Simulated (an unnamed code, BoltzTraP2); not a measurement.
# Carriers in LiTlBr2 (invented, alpha-NaFeO2 type), part 2 of 3

Wanted: the gap, valleys, effective masses and constant-relaxation-time transport of LiTlBr2 (invented, alpha-NaFeO2 type).

unnamed code; DFT PBE, scalar-relativistic, plane waves, PAW.

So far, gap on the ground-state mesh (eV): step 2 (a first look on a coarse mesh) 2.73; step 3 (relaxing cell and atoms) 2.30. The relaxed cell has a = 4.287, c = 22.153 Å (conventional setting).

## 4. Relaxing the structure

Band edges move by tens of meV for each per cent of volume, so cell and ions are relaxed before anything is read from the bands.

Contents of input.yaml:

```yaml
crystal:
  lattice:
    - [2.1434619174, 1.237528315, 7.3842690928]
    - [-2.1434619174, 1.237528315, 7.3842690928]
    - [0.0, -2.47505663, 7.3842690928]
  atoms:
    - { symbol: Li, position: [1.0, 0.0, 0.0] }
    - { symbol: Tl, position: [0.5, 0.5, 0.5] }
    - { symbol: Br, position: [0.2676439678, 0.2676439678, 0.2676439678] }
    - { symbol: Br, position: [0.7323560322, 0.7323560322, 0.7323560322] }
kpoints:
  mp_grid: { grid: [9, 9, 9] }
hamiltonian:
  xc: pbe
scf:
  occupations: { method: gaussian, width: 0.02 }
output:
  forces: true
  stress: true
  eigenvalues: true
  write_density: true
  write_potential: true
  elf: true
  volumetric_format: npy
relax:
  adjacent_minimum: "off"
  f_tol: 0.005
  max_steps: 80
  cell: { stress_tol: 0.05 }
```

Command:

```bash
$ dft run input.yaml --threads 2 --pin off --max-ram 5120MiB --backend cpu --events-out ev --progress --plain --runs-dir out
```

Numbers of over 12 decimals in the logs are rounded to 6 here.

Output:

```text
[...]
Crystal: 4 atoms, lattice volume = 117.525 Å³
Basis set: ecut = 420 eV, 2293 PW (Γ), FFT grids on a1−a2, a2, −a2+a3, exchange–correlation on 60×108×60 points (8 copies of the dense FFT grid, shifted against one another)
Bands: 19, of which v1, the nominal top of the filled ones, is band 15 counted from 1 (14 counted from 0)
Symmetry: 12 space group operations
[...]
k-points: 85 of 729
[...]
SCF iter   1: F=—  HF=-17219.866395 eV  |F-HF|=—  |Δ(HF+E_count)|=         —  Δρ=4.56e-4  dr2=3.34e-4  ethr=1.77e-3  ⟨swp⟩=7.1  Hψ=8621  notcnv=0
[...]
SCF iter   6: F=-17219.865532 eV  HF=-17219.865532 eV  |F-HF|=7.35e-9  |Δ(HF+E_count)|=   4.00e-8  Δρ=4.65e-6  dr2=3.88e-8  ethr=3.33e-10  ⟨swp⟩=7.7  Hψ=11371  notcnv=0
SCF 1 converged in 6 iterations: F = -17219.865532 eV  dr2 = 3.88e-8
[...]
relax step   1: F+E_penalty+E_count = -17219.86553162 eV  Δ(F+E_penalty+E_count) = +0.000e0 eV  max|allowed force component| = 3.769e-2 eV/Å  Δτ_max = 0.0000 Å  P = -0.186 GPa  Ω = 117.525 Å³  (6 SCF iters, dr2 threshold 1.00e-7 eV, accepted)
Crystal: 4 atoms, lattice volume = 116.961 Å³
Basis set: ecut = 420 eV, 2269 PW (Γ), FFT grids on a1−a2, a2, −a2+a3, exchange–correlation on 60×108×60 points (8 copies of the dense FFT grid, shifted against one another)
[...]
SCF iter   4: F=-17219.868744 eV  HF=-17219.868744 eV  |F-HF|=7.31e-8  |Δ(HF+E_count)|=   2.02e-6  Δρ=9.28e-6  dr2=1.28e-7  ethr=1.00e-9  ⟨swp⟩=12.0  Hψ=14262  notcnv=0
SCF 2 converged in 4 iterations: F = -17219.868744 eV  dr2 = 1.28e-7
relax step   2: F+E_penalty+E_count = -17219.86874362 eV  Δ(F+E_penalty+E_count) = -3.212e-3 eV  max|allowed force component| = 3.695e-2 eV/Å  Δτ_max = 0.0197 Å  P = -0.095 GPa  Ω = 116.961 Å³  energy of the carried Pulay correction = +5.550e-5 eV  (4 SCF iters, dr2 threshold 3.00e-7 eV, accepted)
Crystal: 4 atoms, lattice volume = 116.057 Å³
Basis set: ecut = 420 eV, 2233 PW (Γ), FFT grids on a1−a2, a2, −a2+a3, exchange–correlation on 60×108×60 points (8 copies of the dense FFT grid, shifted against one another)
[...]
SCF iter   5: F=-17219.870358 eV  HF=-17219.870358 eV  |F-HF|=4.81e-9  |Δ(HF+E_count)|=   5.78e-8  Δρ=3.41e-6  dr2=1.59e-8  ethr=2.84e-10  ⟨swp⟩=9.8  Hψ=11887  notcnv=0
SCF 3 converged in 5 iterations: F = -17219.870358 eV  dr2 = 1.59e-8
relax step   3: F+E_penalty+E_count = -17219.87035756 eV  Δ(F+E_penalty+E_count) = -1.614e-3 eV  max|allowed force component| = 1.854e-2 eV/Å  Δτ_max = 0.0067 Å  P = -0.001 GPa  Ω = 116.057 Å³  energy of the carried Pulay correction = +1.453e-4 eV  (5 SCF iters, dr2 threshold 8.53e-8 eV, accepted)
[...]
relax step   4: F+E_penalty+E_count = -17219.87059897 eV  Δ(F+E_penalty+E_count) = -2.414e-4 eV  max|allowed force component| = 6.918e-4 eV/Å  Δτ_max = 0.0052 Å  P = +0.016 GPa  Ω = 115.755 Å³  energy of the carried Pulay correction = +1.756e-4 eV  (4 SCF iters, dr2 threshold 2.15e-8 eV, accepted)
[...]
SCF iter   5: F=-17219.870413 eV  HF=-17219.870413 eV  |F-HF|=3.64e-11  |Δ(HF+E_count)|=  2.80e-10  Δρ=1.02e-7  dr2=1.56e-11  ethr=1.00e-12  ⟨swp⟩=6.6  Hψ=8328  notcnv=0
SCF 5 converged in 5 iterations: F = -17219.870413 eV  dr2 = 1.56e-11
relax step   5: F+E_penalty+E_count = -17219.87041283 eV  Δ(F+E_penalty+E_count) = +1.861e-4 eV  max|allowed force component| = 6.855e-4 eV/Å  Δτ_max = 0.0000 Å  P = +0.016 GPa  Ω = 115.755 Å³  stress off target by 2.25e-2 GPa  SCF on the basis re-selected at this cell (its energy is not comparable with the rows above)  (5 SCF iters)
[...]
SCF converged after 5 iterations
Free energy (F): -17219.870413 eV
[...]
Internal energy: -17219.870413 eV  (E = F + TS)
E sigma→0 (E₀):  -17219.870413 eV
Fermi energy:    4.593705 eV
[...]
--- Forces (eV/Å), atoms counted from 1 ---
  atom   1  Li     0.00000000    -0.00000000     0.00000000
  atom   2  Tl     0.00000000     0.00000000    -0.00000000
  atom   3  Br     0.00000000     0.00000000     0.00068554
  atom   4  Br     0.00000000    -0.00000000    -0.00068554
  max |Σ_I F_I| component: 7.89e-31 eV/Å
--- Stress (GPa, compression-positive) ---
        0.013213       0.000000       0.000000
        0.000000       0.013213       0.000000
        0.000000       0.000000       0.022484
  P = ⅓ Tr σ = 0.0163 GPa (0.163 kbar)
--- Band table (eV; the first three rows and the last of 85) ---
  k-point 0: bands = [... 11 lower, 2.2127, 2.2127, 2.3430, 2.3430, 7.0714, 9.1970, 9.1970, 9.2242]
  k-point 1: bands = [... 11 lower, 2.1297, 2.2120, 2.3241, 2.6508, 7.3282, 8.3772, 9.1938, 9.7557]
  k-point 2: bands = [... 11 lower, 1.9627, 2.1531, 2.2424, 2.8647, 7.3955, 7.7098, 9.0914, 10.0288]
  k-point 84: bands = [... 11 lower, 2.0520, 2.1816, 2.4069, 3.3580, 6.8328, 8.7256, 9.2267, 9.3574]
--- Relaxed structure (4 steps of the walk, 4 accepted, 1 SCFs on fresh bases) ---
[...]
cell:  # Å, volume = 115.7547 Å³
    - [2.111438, 1.219039, 7.495339]
    - [-2.111438, 1.219039, 7.495339]
    - [0, -2.438079, 7.495339]
  atoms:
    - { symbol: Li, position: [1.0, 0.0, 0.0] }
    - { symbol: Tl, position: [0.5, 0.5, 0.5] }
    - { symbol: Br, position: [0.267292, 0.267292, 0.267292] }
    - { symbol: Br, position: [0.732708, 0.732708, 0.732708] }
```

It took 26 s on 2 threads of Arm Neoverse V2, shared host; peak memory 0.49 GiB.

Relaxation path:

```tsv
step	energy less that of the first step (eV)	largest force component (eV/Å)	pressure (GPa)	volume (Å³)
1	0.0000	0.0377	-0.19	117.52
2	-0.0032	0.0370	-0.10	116.96
3	-0.0048	0.0185	0.00	116.06
4	-0.0051	0.0007	0.02	115.75
5*	-0.0049	0.0007	0.02	115.75
```

Relaxation steps marked * repeat the geometry before them on a plane-wave basis chosen anew for their cell, so energy and pressure can jump there.

The run keeps the 12 symmetry operations that it works with, so distortions that break them were not tested.

```tsv
conventional cell, symmetrised	before	after	change
a (Å)	4.287	4.223	-1.5 %
b (Å)	4.287	4.223	-1.5 %
c (Å)	22.153	22.486	+1.5 %
volume (Å³/atom)	29.38	28.94	-1.5 %
```

Final coordinates:

```xyz
4
Lattice="2.1114 1.2190 7.4953 -2.1114 1.2190 7.4953 0.0000 -2.4381 7.4953" Properties=species:S:1:pos:R:3 pbc="T T T"
Li    2.1114    1.2190    7.4953
Tl    0.0000    0.0000   11.2430
Br    0.0000    0.0000    6.0103
Br    0.0000    0.0000   16.4757
```

Numbers from this step:

```
free energy                         : -17219.8704 eV
pressure                            : 0.01630 GPa
energy per atom                     : -4304.9676 eV
volume per atom                     : 28.94 Å³
VBM k                               : 0.4444, 0.4444, 0.4444
CBM k                               : 0, 0.4444, 0.4444
direct gap on the ground-state mesh : 3.047 eV
```

ELF in the ac plane of the cell as run, not the conventional one, at fractional y = 0.000, with atoms of Li within 0.2 Å of it. It is the smooth field of the valence electrons, not physical close to the nuclei.

Values in units of 1e-1, 12 rows by 16 columns, each cell a mean:
```
8.6 8.1 0.9 1.4 3.3 3.5 2.1 0.8 0.4 0.3 0.3 0.5 0.6 0.4 0.2 2.8
0.7 3.6 2.5 0.4 3.6 6.1 6.3 4.5 1.9 0.7 0.5 0.3 0.2 0.2 0.2 0.3
1.6 1.6 0.7 0.2 1.1 5.3 7.5 7.8 6.6 3.6 1.2 0.7 0.5 0.2 0.2 0.7
2.3 4.6 5.2 3.5 1.2 1.5 5.4 7.9 8.4 7.8 5.2 1.9 0.8 0.5 0.2 0.5
1.1 4.0 6.7 7.4 6.2 2.8 1.2 4.5 7.8 8.5 8.2 6.3 2.6 0.8 0.4 0.3
0.3 1.4 4.7 7.5 8.2 7.6 4.6 1.3 3.2 7.1 8.3 8.3 6.7 3.1 0.8 0.3
0.3 0.4 1.4 4.6 7.6 8.5 8.2 6.0 1.9 1.9 5.8 7.8 7.9 6.5 3.0 0.7
0.5 0.3 0.6 1.2 3.9 7.2 8.4 8.4 7.0 2.9 1.2 3.8 6.5 6.9 5.4 2.3
1.1 0.3 0.3 0.6 1.0 2.8 6.2 8.0 8.3 7.2 3.7 0.7 1.5 3.5 4.4 3.1
0.8 0.3 0.1 0.3 0.6 0.7 1.7 4.5 7.0 7.6 6.7 3.1 0.3 0.3 0.7 1.2
0.4 0.2 0.2 0.2 0.2 0.3 0.5 0.8 2.5 4.8 5.8 4.8 1.5 1.1 6.0 3.5
7.3 1.1 0.4 0.8 1.0 0.6 0.3 0.3 0.4 0.9 2.1 2.8 2.0 0.5 3.7 9.5
```
Columns run along a (7.9 Å), rows up along c (7.9 Å). Atoms in or near the plane, at fractional coordinates: Li at (0.00, 0.00).

Electrostatic potential energy in the ac plane of the cell as run, not the conventional one, at fractional y = 0.000, with atoms of Li within 0.2 Å of it. With pseudopotentials it is smooth inside the atoms' cores, unlike the true potential.

Values in eV, 12 rows by 16 columns, each cell a mean:
```
-14 -14  -1   6   8   8   8   8   7   7   8   8   8   8   5  -5
  1  -8  -9   2   6   7   7   7   8   7   7   7   8   8   8   6
  7   5   3   3   5   7   6   5   6   7   7   7   7   8   8   8
  8   8   7   6   6   7   7   5   2   3   6   7   7   7   8   8
  8   8   7   6   7   7   8   7   4  -1   0   5   7   7   7   7
  7   8   7   5   4   5   7   8   8   5   1   2   5   7   7   7
  7   7   7   7   4   0   2   7   8   8   7   5   5   7   8   8
  8   7   7   7   7   3  -1   1   6   8   8   7   7   7   8   8
  8   8   7   7   7   7   5   3   3   6   7   6   5   6   7   8
  8   8   8   8   7   7   7   7   6   6   7   6   3   0   2   6
  3   7   8   8   8   7   7   7   8   8   8   7   5  -4 -14  -7
-13   0   6   8   8   8   7   7   7   8   8   8   8   4  -8 -15
```
Columns run along a (7.9 Å; values clipped at the 3rd and 97th percentile), rows up along c (7.9 Å). Atoms in or near the plane, at fractional coordinates: Li at (0.00, 0.00).

Valence density in the ac plane of the cell as run, not the conventional one, at fractional y = 0.000, with atoms of Li within 0.2 Å of it. It is the smooth field of the valence electrons, not physical close to the nuclei.

Values in e/Å³, 12 rows by 16 columns, each cell a mean:
```
4.5 2.6 0.1 0.0 0.1 0.1 0.1 0.0 0.0 0.0 0.0 0.0 0.0 0.0 0.0 0.6
0.1 0.6 0.3 0.1 0.1 0.1 0.1 0.1 0.1 0.0 0.0 0.0 0.0 0.0 0.0 0.0
0.0 0.0 0.1 0.0 0.0 0.1 0.2 0.3 0.3 0.1 0.1 0.0 0.0 0.0 0.0 0.0
0.0 0.1 0.1 0.1 0.0 0.1 0.1 0.3 0.5 0.4 0.2 0.1 0.0 0.0 0.0 0.0
0.0 0.1 0.2 0.2 0.2 0.1 0.1 0.1 0.3 0.6 0.5 0.3 0.1 0.0 0.0 0.0
0.0 0.1 0.1 0.3 0.4 0.3 0.1 0.1 0.1 0.3 0.5 0.5 0.3 0.1 0.0 0.0
0.0 0.0 0.1 0.2 0.4 0.6 0.4 0.2 0.1 0.1 0.2 0.3 0.3 0.2 0.1 0.0
0.0 0.0 0.0 0.1 0.2 0.4 0.6 0.5 0.2 0.1 0.1 0.1 0.2 0.2 0.1 0.1
0.0 0.0 0.0 0.0 0.1 0.1 0.3 0.4 0.4 0.2 0.1 0.0 0.1 0.1 0.1 0.1
0.0 0.0 0.0 0.0 0.0 0.0 0.1 0.2 0.2 0.2 0.1 0.1 0.0 0.1 0.1 0.0
0.0 0.0 0.0 0.0 0.0 0.0 0.0 0.0 0.1 0.1 0.1 0.1 0.1 0.1 1.1 0.7
3.4 0.1 0.0 0.0 0.0 0.0 0.0 0.0 0.0 0.0 0.0 0.1 0.0 0.0 0.8 5.4
```
Columns run along a (7.9 Å), rows up along c (7.9 Å). Atoms in or near the plane, at fractional coordinates: Li at (0.00, 0.00).

## 5. Tight relaxation

The runs that follow take small differences, which need a base closer to rest than an ordinary relaxation gives.

Contents of input.yaml:

```yaml
crystal:
  lattice:
    - [2.1114379316, 1.2190392582, 7.4953387416]
    - [-2.1114379316, 1.2190392582, 7.4953387416]
    - [0.0, -2.4380785163, 7.4953387416]
  atoms:
    - { symbol: Li, position: [1.0, 0.0, 0.0] }
    - { symbol: Tl, position: [0.5, 0.5, 0.5] }
    - { symbol: Br, position: [0.2672919706, 0.2672919706, 0.2672919706] }
    - { symbol: Br, position: [0.7327080294, 0.7327080294, 0.7327080294] }
kpoints:
  mp_grid: { grid: [9, 9, 9] }
hamiltonian:
  xc: pbe
scf:
  occupations: { method: fixed }
output:
  forces: true
  stress: true
  eigenvalues: true
relax:
  adjacent_minimum: "off"
  f_tol: 0.001
  max_steps: 60
  cell: { stress_tol: 0.01 }
```

Output:

```text
[...]
Crystal: 4 atoms, lattice volume = 115.755 Å³
Basis set: ecut = 420 eV, 2239 PW (Γ), FFT grids on a1−a3, a2−a3, a3, exchange–correlation on 60×60×108 points (8 copies of the dense FFT grid, shifted against one another)
Bands: 19, of which v1, the nominal top of the filled ones, is band 15 counted from 1 (14 counted from 0)
Symmetry: 12 space group operations
[...]
cell:  # Å, volume = 115.8225 Å³
    - [2.111715, 1.219199, 7.497760]
    - [-2.111715, 1.219199, 7.497760]
    - [0, -2.438399, 7.497760]
  atoms:
    - { symbol: Li, position: [1.0, 5.551115123125783e-17, -5.551115123125783e-17] }
    - { symbol: Tl, position: [0.500000, 0.500000, 0.500000] }
    - { symbol: Br, position: [0.267283, 0.267283, 0.267283] }
    - { symbol: Br, position: [0.732717, 0.732717, 0.732717] }
[key lines of the parts left out:]
SCF converged after 6 iterations
Free energy (F): -17219.870418 eV
Fermi energy:    3.435736 eV
P = ⅓ Tr σ = 0.0037 GPa (0.037 kbar)
```

It took 14 s on 2 threads; peak memory 0.48 GiB.

Little changed from the start: no atom moved by 0.005 Å and no cell edge by 0.1 %.

This step gave:

```
pressure                     : 0.003741 GPa
volume per atom              : 28.96 Å³
gap on the ground-state mesh : 2.303 eV
```

## 6. Bands over the whole zone

A mesh of 18×18×18 points at fixed density shows where the extrema lie and feeds the interpolation.

Contents of input.yaml:

```yaml
crystal:
  lattice:
    - [2.1117154398, 1.2191994777, 7.4977603835]
    - [-2.1117154398, 1.2191994777, 7.4977603835]
    - [0.0, -2.4383989553, 7.4977603836]
  atoms:
    - { symbol: Li, position: [1.0, 0.0, 0.0] }
    - { symbol: Tl, position: [0.5, 0.5, 0.5] }
    - { symbol: Br, position: [0.2672834108, 0.2672834108, 0.2672834108] }
    - { symbol: Br, position: [0.7327165892, 0.7327165892, 0.7327165892] }
kpoints:
  mp_grid: { grid: [9, 9, 9] }
  band_path:
    path:
      - [[0.0, 0.0, 0.0], [0.5, 0.5, 0.5], [0.81570565, 0.18429435, 0.5]]
      - [[0.5, -0.18429435, 0.18429435], [0.5, 0.0, 0.0], [0.0, 0.0, 0.0], [0.34214717, -0.34214717, 0.0]]
      - [[0.65785283, 0.0, 0.34214717], [0.5, 0.0, 0.5], [0.0, 0.0, 0.0]]
    npoints: 8
hamiltonian:
  xc: pbe
scf:
  occupations: { method: gaussian, width: 0.01 }
  n_extra_bands: 10
output:
  eigenvalues: true
  boltztrap: { nscf_kmesh: [18, 18, 18] }
checkpoint:
  read: start.run
  write: ck
  compress: false
  write_wavefunctions: false
  write_every: 100000
```

Output:

```text
Warning: checkpoint.read: basis.xc_grid differs: saved 2, current 1 (points along each axis for each point of the dense box; where the key is left out runs that use forces, runs that use the stress, dielectric runs by a finite field, finite-displacement phonons, runs of phonons.displacement_patterns under a GGA or a meta-GGA, phonons by method: dfpt, dielectric runs by the response, runs on support functions, runs on [...]
[...]
Crystal: 4 atoms, lattice volume = 115.823 Å³
Basis set: ecut = 420 eV, 2239 PW (Γ), FFT grids on a1−a3, a2−a3, a3
Bands: 25, of which v1, the nominal top of the filled ones, is band 15 counted from 1 (14 counted from 0)
Symmetry: 12 space group operations
[...]
k-points: 85 of 729
[...]
SCF iter   3: F=-17219.870528 eV  HF=-17219.870528 eV  |F-HF|=1.82e-10  |Δ(HF+E_count)|=  4.66e-10  Δρ=2.57e-7  dr2=6.04e-11  ethr=1.00e-12  ⟨swp⟩=1.0  Hψ=5572  notcnv=0
SCF 1 converged in 3 iterations: F = -17219.870528 eV  dr2 = 6.04e-11
[...]
NSCF: frozen V_eff on 59 k-points
[...]
SCF converged after 3 iterations
Free energy (F): -17219.870528 eV
[...]
Internal energy: -17219.870528 eV  (E = F + TS)
E sigma→0 (E₀):  -17219.870528 eV
Fermi energy:    4.587439 eV
[...]
--- Band table (eV; the first three rows and the last of 85) ---
  k-point 0: bands = [... 11 lower, 2.2085, 2.2085, 2.3385, 2.3385, 7.0657, 9.1912, 9.1912, 9.2160, ... 6 higher]
  k-point 1: bands = [... 11 lower, 2.1256, 2.2071, 2.3195, 2.6453, 7.3223, 8.3706, 9.1877, 9.7479, ... 6 higher]
  k-point 2: bands = [... 11 lower, 1.9588, 2.1479, 2.2378, 2.8586, 7.3889, 7.7039, 9.0848, 10.0211, ... 6 higher]
  k-point 84: bands = [... 11 lower, 2.0480, 2.1770, 2.4022, 3.3513, 6.8265, 8.7190, 9.2215, 9.3507, ... 6 higher]
```

Wall time 28 s (2 threads); peak memory 0.92 GiB.

Numbers from this step:

* free energy: -17219.8705 eV
* direct gap on the ground-state mesh: 3.048 eV

Electronic bands along the path, in eV, zero at the Fermi level of the run; v1 is the highest filled band, c1 the lowest empty one:

```tsv
point	v4	v3	v2	v1	c1	c2	c3	c4
Γ	-2.38	-2.38	-2.25	-2.25	2.48	4.60	4.60	4.63
halfway	-2.42	-2.21	-2.21	-1.65	2.21	4.42	4.74	4.74
T	-2.44	-2.19	-2.19	-1.12	1.87	4.29	4.92	4.92
halfway	-2.89	-2.70	-2.48	-1.84	2.78	3.34	3.66	5.58
H2	-3.48	-3.01	-2.80	-2.12	2.10	2.17	3.99	6.19
jump to H0	-3.48	-3.01	-2.80	-2.12	2.10	2.17	3.99	6.19
halfway	-3.54	-3.08	-2.80	-1.75	1.91	3.04	3.48	5.55
L	-3.24	-2.89	-2.55	-1.96	1.89	3.05	4.12	4.79
halfway	-2.67	-2.47	-2.38	-1.73	2.59	3.16	4.45	5.38
Γ	-2.38	-2.38	-2.25	-2.25	2.48	4.60	4.60	4.63
halfway	-3.00	-2.67	-2.27	-1.61	2.24	3.40	3.95	5.84
S0	-3.30	-3.20	-2.76	-2.05	2.12	2.15	3.97	6.19
jump to S2	-3.30	-3.20	-2.76	-2.05	2.12	2.15	3.97	6.19
halfway	-3.07	-2.71	-2.69	-2.42	1.44	3.00	3.88	5.55
F	-3.07	-2.91	-2.40	-2.32	1.09	3.60	3.77	4.89
halfway	-2.75	-2.46	-2.28	-1.75	2.30	3.42	4.42	5.29
Γ	-2.38	-2.38	-2.25	-2.25	2.48	4.60	4.60	4.63
```

On this path the gap is indirect, 2.21 eV, with the valence top at T and the conduction bottom at F. The least direct gap is 2.99 eV.

## 7. Search between mesh points

An extremum need not lie on a mesh point. Small steps around each candidate give slope and curvature, and a Newton step moves towards the true extremum.

input.yaml, the sections that differ from step 6:

```yaml
kpoints:
  mp_grid: { grid: [9, 9, 9] }
output:
  eigenvalues: true
  eigenstates:
    kpoints:
      - [0.0, 0.166666667, -0.222222222]
      - [0.016248152, 0.150418515, -0.222222222]
      - [0.009380875, 0.176047542, -0.240983972]
      - [0.057689947, 0.224356614, -0.164532275]
      - [0.018122459, 0.161810768, -0.235488783]
      - [0.004855898, 0.148544208, -0.208955662]
      - [0.052282131, 0.195970441, -0.18142927]
      - [-0.029303774, 0.114384535, -0.263015175]
      - [0.047426233, 0.2140929, -0.19469583]
      - [-0.034159672, 0.132506994, -0.276281736]
      - [-0.016248152, 0.182914819, -0.222222222]
      - [-0.009380875, 0.157285792, -0.203460472]
      - [-0.057689947, 0.10897672, -0.279912169]
      - [-0.018122459, 0.171522565, -0.208955662]
      - [-0.004855898, 0.184789126, -0.235488783]
      - [-0.052282131, 0.137362893, -0.263015175]
      - [0.029303774, 0.218948798, -0.18142927]
      - [-0.047426233, 0.119240434, -0.249748614]
      - [0.034159672, 0.200826339, -0.168162709]
# crystal, hamiltonian, scf, checkpoint: as in step 6
```

Output:

```text
[...]
Crystal: 4 atoms, lattice volume = 115.823 Å³
Basis set: ecut = 420 eV, 2239 PW (Γ), FFT grids on a1−a3, a2−a3, a3
Bands: 25, of which v1, the nominal top of the filled ones, is band 15 counted from 1 (14 counted from 0)
Symmetry: 12 space group operations
[...]
k-points: 85 of 729
[...]
SCF iter   3: F=-17219.870528 eV  HF=-17219.870528 eV  |F-HF|=1.82e-10  |Δ(HF+E_count)|=  4.66e-10  Δρ=2.57e-7  dr2=6.04e-11  ethr=1.00e-12  ⟨swp⟩=1.0  Hψ=5572  notcnv=0
SCF 1 converged in 3 iterations: F = -17219.870528 eV  dr2 = 6.04e-11
[...]
SCF converged after 3 iterations
Free energy (F): -17219.870528 eV
[...]
Internal energy: -17219.870528 eV  (E = F + TS)
E sigma→0 (E₀):  -17219.870528 eV
Fermi energy:    4.587439 eV
[...]
--- Band table (eV; the first three rows and the last of 85) ---
  k-point 0: bands = [... 11 lower, 2.2085, 2.2085, 2.3385, 2.3385, 7.0657, 9.1912, 9.1912, 9.2160, ... 6 higher]
  k-point 1: bands = [... 11 lower, 2.1256, 2.2071, 2.3195, 2.6453, 7.3223, 8.3706, 9.1877, 9.7479, ... 6 higher]
  k-point 2: bands = [... 11 lower, 1.9588, 2.1479, 2.2378, 2.8586, 7.3889, 7.7039, 9.0848, 10.0211, ... 6 higher]
  k-point 84: bands = [... 11 lower, 2.0480, 2.1770, 2.4022, 3.3513, 6.8265, 8.7190, 9.2215, 9.3507, ... 6 higher]
```

Elapsed: 5.7 s, on 2 threads; peak memory 0.47 GiB; 11 s of CPU time.

(Continued in part 3 of 3.)

[Launcher and loader lines and one remark on files are left out of these logs.]

[Logs are printed without paths, hosts, clocks, repeated set-up lines and the standing remarks that a program may print on its own settings, such as how far it seeks lower states.]

[Hosts, paths, dates, database ids (printed as entryN), source tags and the programs' standing remarks are cut or masked in the printed files.]
